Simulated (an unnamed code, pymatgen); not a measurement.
**Thermal motion in the pattern of BaLiGe**

Space group P-6m2 (no. 187), a = 4.9654 Å, c = 3.9989 Å.

| site | atom | x | y | z |
| --- | --- | --- | --- | --- |
| 1e | Ba | 2/3 | 1/3 | 0 |
| 1d | Ge | 1/3 | 2/3 | 1/2 |
| 1b | Li | 0 | 0 | 1/2 |

A made-up structure: cell and coordinates come from a PBE relaxation of a made-up starting structure.

Calculated with pymatgen: kinematic powder X-ray diffraction, neutral independent atoms without anomalous dispersion, Lorentz-polarisation factor of an unpolarised beam without monochromator.

Radiation: Cu Kα1 X-rays, λ = 1.54056 Å; lines of intensity 1 or more, those present in all columns. Columns: (0) no thermal factor; (1) isotropic B of 0.8 Å² (Ba), 1.1 Å² (Ge) and 1.82 Å² (Li); (2) isotropic B of 1.6 Å² (Ba), 2.2 Å² (Ge) and 3.64 Å² (Li); (3) larger B, to be found. The cell is held.

| 2θ (°) | hkl | s² (Å⁻²) | I (0) | I (1) | I (2) | I (3) |
| --- | --- | --- | --- | --- | --- | --- |
| 20.64 | 100 | 0.0135 | 47.5 | 49.0 | 50.6 | 53.9 |
| 22.21 | 001 | 0.0156 | 2.8 | 3.0 | 3.1 | 3.4 |
| 30.50 | 101 | 0.0292 | 100.0 | 100.0 | 100.0 | 100.0 |
| 36.15 | 110 | 0.0406 | 42.8 | 41.8 | 40.8 | 39.0 |
| 41.99 | 200 | 0.0541 | 7.5 | 7.2 | 7.0 | 6.6 |
| 42.84 | 111 | 0.0562 | 3.0 | 3.1 | 3.1 | 3.2 |
| 45.32 | 002 | 0.0625 | 7.5 | 7.0 | 6.6 | 5.8 |
| 48.00 | 201 | 0.0697 | 27.9 | 25.9 | 24.1 | 20.9 |
| 50.28 | 102 | 0.0760 | 8.8 | 8.2 | 7.7 | 6.8 |
| 56.58 | 210 | 0.0946 | 6.2 | 5.6 | 5.1 | 4.2 |
| 59.29 | 112 | 0.1031 | 20.0 | 17.4 | 15.2 | 11.5 |
| 61.54 | 211 | 0.1103 | 26.4 | 22.9 | 19.8 | 14.8 |
| 63.48 | 202 | 0.1166 | 4.4 | 3.9 | 3.4 | 2.6 |
| 65.01 | 300 | 0.1217 | 7.6 | 6.4 | 5.4 | 3.8 |
| 74.46 | 103 | 0.1542 | 7.6 | 6.1 | 4.9 | 3.1 |
| 75.29 | 212 | 0.1572 | 5.4 | 4.5 | 3.7 | 2.5 |
| 76.71 | 220 | 0.1623 | 4.7 | 3.7 | 2.9 | 1.8 |
| 82.78 | 302 | 0.1842 | 7.8 | 5.8 | 4.4 | 2.5 |
| 84.75 | 311 | 0.1914 | 11.0 | 8.2 | 6.2 | 3.5 |

**Question.** What mean B follows from the first and last columns?

ln(I/I₀) falls as −2B s², with s = sin θ/λ. The slope over the lines that keep I > 1.5 is -7.38 Å², so B ≈ 3.69 Å². The last column used isotropic B of 3.2 Å² (Ba), 4.4 Å² (Ge) and 7.28 Å² (Li); the stronger scatterers weigh most. In terms of ⟨u²⟩ = B/8π², that is 0.0467 Å².

Wall times in the study that this comes from, which may hold more runs than are used here (BaLiGe), all on 4 threads of Intel Xeon Platinum 8375C at 2.90GHz (Ice Lake), shared host:

| program | run | level | atoms | k-mesh | cutoff | runs | wall time |
| --- | --- | --- | --- | --- | --- | --- | --- |
| pymatgen | X-ray powder pattern | – | – | – | – | 4 | 1.4 to 1.6 s each |
| unnamed code | cell relaxation | PBE | 3 | 6×6×7 | 420 eV | 1 | 7.1 s |

[A formula made up here can match a known compound.]
